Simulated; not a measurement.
# 1T-TiSSe bilayer (like faces together) in a perpendicular field

Wanted: the out-of-plane response of the 1T-TiSSe bilayer (like faces together). A positive field points along +c.

Calculated with an electronic-structure code; plane-wave DFT, r2SCAN-D4, built-in PAW, in the first sound run; inputs show where later runs differ.

### Step 1. Starting point

The cell holds 6 atoms: 2 Se, 2 Ti and 2 S. Its edges and angles: a = 3.475 Å, b = 3.475 Å, c = 50.010 Å, α = 90.0°, β = 90.0°, γ = 120.0°. Regions: layer 1: 1T-TiSSe, 3 atoms (1 Se, 1 Ti and 1 S); layer 2: 1T-TiSSe, 3 atoms (1 Se, 1 Ti and 1 S). Vacuum lies along c.

### Step 2. Relaxing the slab

The starting cell is a guess, so the in-plane lattice and the atoms are relaxed first, with the slab cut off from its images along the normal.

Input file input.yaml:

```yaml
crystal:
  lattice:
    - [3.475, 0.0, 0.0]
    - [-1.7375, 3.0094382782, 0.0]
    - [0.0, 0.0, 50.0096228985]
  atoms:
    - { symbol: Se, position: [0.6666666667, 0.3333333333, 0.4049220695] }
    - { symbol: Ti, position: [0.0, 0.0, 0.4398460891] }
    - { symbol: S, position: [0.3333333333, 0.6666666667, 0.4700057726] }
    - { symbol: Se, position: [0.0, 0.0, 0.5950779305] }
    - { symbol: Ti, position: [0.3333333333, 0.6666666667, 0.5601539109] }
    - { symbol: S, position: [0.6666666667, 0.3333333333, 0.5299942274] }
  periodic: [true, true, false]
kpoints:
  mp_grid: { grid: [12, 12, 1] }
hamiltonian:
  xc: r2scan
  dispersion: d4
scf:
  occupations: { method: fermi_dirac, width: 0.05 }
  convergence: { dr2_threshold: 1.0e-09 }
relax:
  f_tol: 0.004
  max_steps: 90
  cell: {}
output:
  write_potential: true
  write_density: true
  volumetric_format: npy
```

Launch:

```
$ dft run input.yaml --threads 4 --pin off --max-ram 12288MiB --backend cpu --events-out ev --progress --plain --runs-dir out
```

Numbers of over 12 decimals in the logs are rounded to 6 here.

The program printed:

```text
Warning: relax.cell: scf.convergence.dr2_threshold = 1e-9 eV is looser than the 1.57635308235e-10 eV advised for a relaxation that steers and ends on the stress (1e-10 eV for each atom of the cell: 6, times the square of relax.cell.stress_2d_tol = 0.05 N/m over 19.5 Å (the atoms' height at the walk's start and 5 Å past either face), 2.563e-2 GPa, over a crystal's default 0.05). What an SCF threshold leaves in a stress goes as its square root, and in the free energy as the threshold itself, and one threshold admits the most on a small cell: [figures from the program's tests cut] Set scf.convergence.dr2_threshold to 1.57635308235e-10 eV or tighter. [rest of the remark cut]
Engine: dft, aarch64-unknown-linux-gnu
Pseudopotentials: kind: paw
Pseudopotential: Se, paw, valence charge 16, recommended cutoff 500 eV (meta_gga), Se.paw
Pseudopotential: Ti, paw, valence charge 12, recommended cutoff 500 eV (meta_gga), Ti.paw
Pseudopotential: S, paw, valence charge 6, recommended cutoff 500 eV (meta_gga), S.paw
Functional definition: r2SCAN
  parameter k0 = 0.174
  parameter k1 = 0.065
  parameter a1 = 4.9479
  exchange = r2scan_x(k0 = k0, k1 = k1, a1 = a1)
  correlation = r2scan_c
Crystal: 6 atoms, lattice volume = 522.991 Å³
Basis set: ecut = 500 eV, 13311 PW (Γ), exchange–correlation on 108×108×1500 points (64 copies of the dense FFT grid, shifted against one another)
Bands: 41, of which v1, the nominal top of the filled ones, is band 34 counted from 1 (33 counted from 0)
Symmetry: 6 space group operations
Space group: P3m1 (ITA 156), of the structure as read, at distance tolerance 8.1e-5 Å
k-points: 19 of 144 (time reversal used)
Non-local potential: Se, projectors of the file, l = 0: 2, l = 1: 2, l = 2: 3, l = 3: 1
Non-local potential: Ti, projectors of the file, l = 0: 3, l = 1: 2, l = 2: 3, l = 3: 1
Non-local potential: S, projectors of the file, l = 0: 2, l = 1: 2, l = 2: 2
PAW form: soft (Blöchl's): semilocal exchange-correlation on the pseudo side does not see the compensation charge
PAW frozen core: Se, regenerated for the run's functional (the file was generated under x = pbe(κ = 0.804, μ = 0.219515), c = pbe(β = 0.066725))
PAW frozen core: Ti, regenerated for the run's functional (the file was generated under x = pbe(κ = 0.804, μ = 0.219515), c = pbe(β = 0.066725))
PAW frozen core: S, regenerated for the run's functional (the file was generated under x = pbe(κ = 0.804, μ = 0.219515), c = pbe(β = 0.066725))
PAW one-centre angular grid: Se, 590 points (default); XC on 160 Gauss nodes
PAW one-centre angular grid: Ti, 590 points (default); XC on 160 Gauss nodes
PAW one-centre angular grid: S, 302 points (default); XC on 160 Gauss nodes
Initial density: superposition of atomic densities (neutral atoms: chi_scale 0, normalization atom), corrected by the library's trained network
Initial wavefunctions: pseudopotential atomic-orbital guess
Functional: x = r2scan, c = r2scan; τ floored in thin density (d = 2e-4 eV/Å³)
SCF iter   1: F=—  HF=-17785.084537 eV  |F-HF|=—  |Δ(HF+E_count)|=         —  Δρ=1.28e-2  dr2=2.45e0  dr2_τ=8.23e-2  ethr=1.77e-3  ⟨swp⟩=12.9  Hψ=4163  notcnv=0
preconditioner: auto → LDOS  [insulator: Δε(μ)=0.240 eV  Ē_g=7.067 eV  σ=0.050 eV  W_gap=0.65  n_scr=30 (ndim 8)  ℏωp=9.2 eV  f_vac=0.735  D(μ)=0.93/eV (n_scr^D=8)  ε∞_Penn≈2.7  β→1.0]
SCF iter   2: F=—  HF=-17787.209372 eV  |F-HF|=—  |Δ(HF+E_count)|=    2.12e0  Δρ=4.48e-2  dr2=3.39e1  dr2_τ=6.51e-1  ethr=1.77e-3  ⟨swp⟩=4.5  Hψ=2002  notcnv=0  defer=11  recentre
SCF iter   3: F=—  HF=-17784.955573 eV  |F-HF|=—  |Δ(HF+E_count)|=    2.25e0  Δρ=4.84e-3  dr2=3.33e-1  dr2_τ=1.69e-3  ethr=1.77e-3  ⟨swp⟩=3.9  Hψ=1906  notcnv=0  defer=5
SCF iter   4: F=—  HF=-17784.934009 eV  |F-HF|=—  |Δ(HF+E_count)|=   2.16e-2  Δρ=7.80e-4  dr2=7.14e-3  dr2_τ=2.15e-4  ethr=4.90e-4  ⟨swp⟩=2.9  Hψ=1402  notcnv=0  defer=10
SCF iter   5: F=—  HF=-17784.932398 eV  |F-HF|=—  |Δ(HF+E_count)|=   1.61e-3  Δρ=3.66e-4  dr2=2.39e-3  dr2_τ=2.36e-5  ethr=1.05e-5  ⟨swp⟩=3.0  Hψ=1682  notcnv=0  defer=10
SCF iter   6: F=—  HF=-17784.932276 eV  |F-HF|=—  |Δ(HF+E_count)|=   1.22e-4  Δρ=2.87e-4  dr2=8.41e-4  dr2_τ=2.82e-5  ethr=3.52e-6  ⟨swp⟩=3.1  Hψ=1554  notcnv=0  defer=10
SCF iter   7: F=—  HF=-17784.932180 eV  |F-HF|=—  |Δ(HF+E_count)|=   9.61e-5  Δρ=3.29e-5  dr2=1.74e-5  dr2_τ=6.92e-7  ethr=1.24e-6  ⟨swp⟩=2.7  Hψ=1049  notcnv=0  defer=10
SCF iter   8: F=—  HF=-17784.932176 eV  |F-HF|=—  |Δ(HF+E_count)|=   4.21e-6  Δρ=1.32e-5  dr2=2.05e-6  dr2_τ=7.68e-8  ethr=2.57e-8  ⟨swp⟩=3.5  Hψ=1503  notcnv=0  defer=10
SCF iter   9: F=—  HF=-17784.932148 eV  |F-HF|=—  |Δ(HF+E_count)|=   2.80e-5  Δρ=9.17e-6  dr2=1.08e-6  dr2_τ=2.02e-8  ethr=3.01e-9  ⟨swp⟩=2.8  Hψ=1193  notcnv=0  defer=10
SCF iter  10: F=—  HF=-17784.932148 eV  |F-HF|=—  |Δ(HF+E_count)|=   6.07e-8  Δρ=3.11e-6  dr2=1.40e-7  dr2_τ=1.27e-9  ethr=1.59e-9  ⟨swp⟩=2.2  Hψ=1054  notcnv=0  defer=10
SCF iter  11: F=—  HF=-17784.932148 eV  |F-HF|=—  |Δ(HF+E_count)|=   2.72e-9  Δρ=4.12e-7  dr2=1.48e-9  dr2_τ=3.76e-11  ethr=2.06e-10  ⟨swp⟩=2.6  Hψ=1211  notcnv=0  defer=10
SCF iter  12: F=-17784.932148 eV  HF=-17784.932148 eV  |F-HF|=6.22e-10  |Δ(HF+E_count)|=  1.96e-10  Δρ=1.47e-7  dr2=3.36e-10  dr2_τ=5.58e-12  ethr=1.47e-12  ⟨swp⟩=11.6  Hψ=5901  notcnv=0
SCF 1 converged in 12 iterations: F = -17784.932148 eV  dr2 = 3.36e-10
  greatest PAW one-centre occupation: 1.000 electrons in one spin orbital (limit 2), on the Se atom at site 0 (counted from 0), in its partial waves of l = 2
relax step   1: F+E_penalty+E_count = -17784.93214805 eV  Δ(F+E_penalty+E_count) = +0.000e0 eV  max|allowed force component| = 1.896e0 eV/Å  Δτ_max = 0.0000 Å  P = -6.649 N/m  Ω = 522.991 Å³  fix = [c, alpha, beta]  reactions: c +0.000 N/m  (12 SCF iters, accepted)
Crystal: 6 atoms, lattice volume = 521.909 Å³
Basis set: ecut = 500 eV, 13287 PW (Γ), exchange–correlation on 108×108×1500 points (64 copies of the dense FFT grid, shifted against one another)
Initial density: handed on by an earlier stage of this run
Initial wavefunctions: those handed on with the density
iter 1 solved again at ethr=1.11e-3 eV; its pass at ethr=3.10e-3 eV (dr2=7.56e-1 eV) is discarded
SCF iter   1: F=—  HF=-17785.133556 eV  |F-HF|=—  |Δ(HF+E_count)|=         —  Δρ=7.27e-3  dr2=7.57e-1  dr2_τ=4.79e-1  ethr=1.11e-3  ⟨swp⟩=1.3  Hψ=4677  notcnv=0
preconditioner: auto → LDOS  [insulator: Δε(μ)=0.387 eV  Ē_g=6.970 eV  σ=0.050 eV  W_gap=0.66  n_scr=30 (ndim 8)  ℏωp=9.2 eV  f_vac=0.744  D(μ)=0.90/eV (n_scr^D=8)  ε∞_Penn≈2.7  β→1.0]
[...]
SCF iter  12: F=-17785.539948 eV  HF=-17785.539948 eV  |F-HF|=2.55e-11  |Δ(HF+E_count)|=   1.15e-9  Δρ=1.63e-7  dr2=2.42e-10  dr2_τ=1.06e-11  ethr=1.47e-12  ⟨swp⟩=11.2  Hψ=5294  notcnv=0
SCF 3 converged in 12 iterations: F = -17785.539948 eV  dr2 = 2.42e-10
relax step   3: F+E_penalty+E_count = -17785.53994838 eV  Δ(F+E_penalty+E_count) = -4.801e-2 eV  max|allowed force component| = 1.965e-1 eV/Å  Δτ_max = 0.1610 Å  P = -0.277 N/m  Ω = 523.428 Å³  energy of the carried Pulay correction = -2.350e-5 eV  fix = [c, alpha, beta]  reactions: c -0.000 N/m  (12 SCF iters, accepted)
[...]
relax step   4: F+E_penalty+E_count = -17785.54308004 eV  Δ(F+E_penalty+E_count) = -3.132e-3 eV  max|allowed force component| = 6.752e-2 eV/Å  Δτ_max = 0.0552 Å  P = -0.210 N/m  Ω = 523.689 Å³  energy of the carried Pulay correction = -3.751e-5 eV  fix = [c, alpha, beta]  reactions: c -0.000 N/m  (11 SCF iters, accepted)
[...]
relax step   5: F+E_penalty+E_count = -17785.54391106 eV  Δ(F+E_penalty+E_count) = -8.310e-4 eV  max|allowed force component| = 1.420e-2 eV/Å  Δτ_max = 0.0233 Å  P = +0.010 N/m  Ω = 523.492 Å³  energy of the carried Pulay correction = -2.693e-5 eV  fix = [c, alpha, beta]  reactions: c +0.000 N/m  (10 SCF iters, accepted)
[...]
relax step   6: F+E_penalty+E_count = -17785.54394480 eV  Δ(F+E_penalty+E_count) = -3.374e-5 eV  max|allowed force component| = 1.469e-3 eV/Å  Δτ_max = 0.0053 Å  P = +0.004 N/m  Ω = 523.493 Å³  energy of the carried Pulay correction = -2.698e-5 eV  fix = [c, alpha, beta]  reactions: c +0.000 N/m  (9 SCF iters, accepted)
Initial wavefunctions: pseudopotential atomic-orbital guess (no wavefunctions were taken with the density)
iter 1 solved again at ethr=3.14e-6 eV; its pass at ethr=3.10e-3 eV (dr2=2.14e-3 eV) is discarded
SCF iter   1: F=—  HF=-17785.543914 eV  |F-HF|=—  |Δ(HF+E_count)|=         —  Δρ=7.31e-6  dr2=2.13e-7  dr2_τ=1.13e-8  ethr=3.14e-6  ⟨swp⟩=4.8  Hψ=6659  notcnv=0
eigensolver tolerance schedule: the retry pair's looser diagonalisation over-reported the residual by 10033.40 of it (diagonalisation noise at an unbounded share of the residual, at the tolerance the schedule requests for it); recorded, not acted on — ethr = c·dr2/N_el stays at c = 1.0e-1
preconditioner: auto → LDOS  [insulator: Δε(μ)=0.368 eV  Ē_g=7.086 eV  σ=0.050 eV  W_gap=0.68  n_scr=30 (ndim 8)  ℏωp=9.2 eV  f_vac=0.746  D(μ)=0.91/eV (n_scr^D=8)  ε∞_Penn≈2.7  β→1.0]
SCF iter   2: F=—  HF=-17785.543970 eV  |F-HF|=—  |Δ(HF+E_count)|=   5.56e-5  Δρ=1.17e-5  dr2=2.74e-6  dr2_τ=5.37e-8  ethr=3.13e-10  ⟨swp⟩=5.8  Hψ=2789  notcnv=0
SCF iter   3: F=—  HF=-17785.543969 eV  |F-HF|=—  |Δ(HF+E_count)|=   2.97e-7  Δρ=2.72e-6  dr2=9.90e-8  dr2_τ=3.10e-9  ethr=3.13e-10  ⟨swp⟩=3.5  Hψ=1452  notcnv=0
SCF iter   4: F=—  HF=-17785.543964 eV  |F-HF|=—  |Δ(HF+E_count)|=   5.37e-6  Δρ=2.10e-6  dr2=6.20e-8  dr2_τ=2.63e-9  ethr=1.46e-10  ⟨swp⟩=2.7  Hψ=1141  notcnv=0
SCF iter   5: F=—  HF=-17785.543966 eV  |F-HF|=—  |Δ(HF+E_count)|=   2.41e-6  Δρ=1.41e-6  dr2=2.07e-8  dr2_τ=1.11e-9  ethr=9.11e-11  ⟨swp⟩=2.8  Hψ=1116  notcnv=0
SCF iter   6: F=—  HF=-17785.543968 eV  |F-HF|=—  |Δ(HF+E_count)|=   2.16e-6  Δρ=6.93e-7  dr2=6.55e-9  dr2_τ=2.66e-10  ethr=3.05e-11  ⟨swp⟩=3.2  Hψ=1278  notcnv=0
SCF iter   7: F=-17785.543969 eV  HF=-17785.543969 eV  |F-HF|=2.19e-8  |Δ(HF+E_count)|=   7.81e-7  Δρ=1.62e-7  dr2=3.76e-10  dr2_τ=1.48e-11  ethr=1.47e-12  ⟨swp⟩=11.4  Hψ=6066  notcnv=0
SCF 7 converged in 7 iterations: F = -17785.543969 eV  dr2 = 3.76e-10
relax step   7: F+E_penalty+E_count = -17785.54396929 eV  Δ(F+E_penalty+E_count) = -2.449e-5 eV  max|allowed force component| = 1.471e-3 eV/Å  Δτ_max = 0.0000 Å  P = +0.002 N/m  Ω = 523.493 Å³  fix = [c, alpha, beta]  reactions: c +0.000 N/m  stress off target by 2.08e-3 N/m on what of the cell is left free  SCF on the basis re-selected at this cell (its energy is not comparable with the rows above)  (7 SCF iters)
basis re-selected at this cell: Δ(F+E_penalty+E_count) = -2.449e-5 eV, ΔP = -0.002 N/m vs the last step (what re-selecting the basis moved, of the pressure what is left beyond the Pulay correction that the steps carried, after the strain that the cell walked since its last selection, with what the two solves' SCF thresholds leave and, on support functions, any second-order correction that the steps lacked; it is no m [...]
WARN: The output density's exchange-correlation potential varies sharply where the density is thin. Do not read a vacuum level from v_tot or v_xc, or from such a field of the output density. On a cell that repeats whose density bears no net charge and no dipole along the vacuum's axis use v_es (v_loc + v_h of the components); under efield.dipole_correction with no amplitude use v_es + v_field, which holds any externa [...]
SCF converged after 7 iterations
Free energy (F): -17785.543969 eV
Harris-Foulkes:  -17785.543969 eV  (|F-HF|=2.19e-8)
Internal energy: -17785.536096 eV  (E = F + TS)
E sigma→0 (E₀):  -17785.540033 eV
Entropy (-TS):   -0.007873 eV (-1.312 meV/atom)
Fermi energy:    -5.542644 eV
--- Per-component energies (eV) ---
  E_band       = -2186.191332
  E_kinetic    = 995.448995
  E_local      = -342806.932764  (includes V_loc(G=0)·N_el)
  E_nonlocal   = -1123.822844
  E_hartree    = 170666.082263
  E_xc         = -568.244276
  E_vxc        = -669.156373  (∫ρ·V_xc dr)
  E_paw        = -7179.522427  (= ΣΔE_a)
  E_vpaw       = 48.406155  (= ΣTr[D̂ρ^β])
  E_aug_tail   = -0.000237  (compensation charges beyond the density's cutoff)
  E_vtau       = 37.700382  (kinetic-family band-sum trace: ∫τ·v_τ [+ j·A + Jᵃ·Aᵃ] dr)
  E_ewald      = 162236.258471
  E_disp       = -0.547291  (pairwise vdW)
  E_core_change = -4.255988  (= ΣΔE_core)
  E_smearing   = -0.007873  (= −TS)
  E_closure    = -0.000000  (closes the sum)
  Σ components = -17785.543969   (vs F -17785.543969, Δ=0.00e0)
--- Forces (eV/Å), atoms counted from 1 ---
  atom   1  Se     0.00000000    -0.00000000    -0.00022916
  atom   2  Ti     0.00000000     0.00000000     0.00019707
  atom   3  S      0.00000000     0.00000000     0.00015674
  atom   4  Se     0.00000000    -0.00000000    -0.00027660
  atom   5  Ti    -0.00000000     0.00000000     0.00147207
  atom   6  S      0.00000000     0.00000000    -0.00131212
  max |Σ_I F_I| component: 8.00e-6 eV/Å
--- 2D stress c σ (N/m, compression-positive) ---
        0.002083       0.000000      -0.000000
        0.000000       0.002083       0.000000
       -0.000000       0.000000       0.000000
  P = ½ c Tr σ = 0.0021 N/m
--- Band table (eV; the first three rows and the last of 19) ---
  k-point 0: bands = [... 30 lower, -5.4722, -5.4722, -5.4255, -5.4255, -5.1618, -5.1618, -5.1546, -5.1546, ... 3 higher]
  k-point 1: bands = [... 30 lower, -6.2232, -6.1857, -5.9161, -5.8727, -4.9772, -4.9632, -4.7434, -4.7204, ... 3 higher]
  k-point 2: bands = [... 30 lower, -6.9506, -6.5547, -6.4078, -6.3646, -5.0332, -5.0108, -4.3308, -4.3049, ... 3 higher]
  k-point 18: bands = [... 30 lower, -8.3181, -8.1624, -8.1604, -8.1419, -4.4437, -4.4430, -4.1361, -4.1343, ... 3 higher]
  the weakly bound empty levels are not read free of the cell's end (no_gap_told)
--- Relaxed structure (6 steps of the walk, 6 accepted, 1 SCFs on fresh bases) ---
  F+E_penalty+E_count = -17785.54396929 eV   max|allowed force component| = 1.471e-3 eV/Å   (the final SCF, on the basis selected at the relaxed cell)
  cell:  # Å, volume = 523.4926 Å³
    - [3.476668, 0.0, 0]
    - [-1.738334, 3.010882, 0]
    - [0, 0, 50.0096228985]
  atoms:
    - { symbol: Se, position: [0.666667, 0.333333, 0.410452] }
    - { symbol: Ti, position: [0, 0, 0.442356] }
    - { symbol: S, position: [0.333333, 0.666667, 0.468896] }
    - { symbol: Se, position: [0, 0, 0.589544] }
    - { symbol: Ti, position: [0.333333, 0.666667, 0.557675] }
    - { symbol: S, position: [0.666667, 0.333333, 0.531077] }
```

Wall time 3.7 min (4 threads of Arm Neoverse V1, shared host); peak memory 1.9 GiB.

The steps of the relaxation:

| step | energy less that of the first step (eV) | largest force component (eV/Å) | volume (Å³) |
| --- | --- | --- | --- |
| 1 | 0.0000 | 1.8958 | 522.99 |
| 2 | -0.5598 | 0.6534 | 521.91 |
| 3 | -0.6078 | 0.1965 | 523.43 |
| 4 | -0.6109 | 0.0675 | 523.69 |
| 5 | -0.6118 | 0.0142 | 523.49 |
| 6 | -0.6118 | 0.0015 | 523.49 |
| 7* | -0.6118 | 0.0015 | 523.49 |

Relaxation steps marked * repeat the geometry before them on a plane-wave basis chosen anew for their cell, so energy and pressure can jump there.

The run keeps the 6 symmetry operations that it works with, so distortions that break them were not tested.

| cell as run | before | after | change |
| --- | --- | --- | --- |
| a (Å) | 3.475 | 3.477 | +0.0 % |
| b (Å) | 3.475 | 3.477 | +0.0 % |

The atoms that moved most (Å, along periodic axes as changes of fractional coordinates times the final cell, across vacuum about the mean position):

| atom | dx | dy | dz | length |
| --- | --- | --- | --- | --- |
| Se4 | 0.000 | 0.000 | -0.277 | 0.277 |
| Se1 | 0.000 | 0.000 | 0.277 | 0.277 |
| Ti2 | 0.000 | 0.000 | 0.126 | 0.126 |
| Ti5 | 0.000 | 0.000 | -0.124 | 0.124 |
| S3 | 0.000 | 0.000 | -0.056 | 0.056 |
| S6 | 0.000 | 0.000 | 0.054 | 0.054 |

The relaxed structure:

```xyz
6
Lattice="3.4767 0.0000 0.0000 -1.7383 3.0109 0.0000 0.0000 0.0000 50.0096" Properties=species:S:1:pos:R:3
Se    1.7383    1.0036   20.5265
Ti    0.0000    0.0000   22.1220
S     0.0000    2.0073   23.4493
Se    0.0000    0.0000   29.4829
Ti    0.0000    2.0073   27.8891
S     1.7383    1.0036   26.5590
```

This step gave:

- energy at zero smearing: -17785.5400 eV

The lattice constant a goes from 3.475 to 3.477 Å.

[end of part 1 of 4]

[Logs are printed without paths, hosts, clocks, repeated set-up lines and the standing remarks that a program may print on its own settings, such as how far it seeks lower states.]

[Hosts, paths, dates, database ids (printed as entryN), source tags and the programs' standing remarks are cut or masked in the printed files.]

[Maps of the electrostatic potential energy from the program leave out the sawtooth potential of an applied field or a dipole correction, so their vacuum need not be flat; planar profiles and work functions include it.]
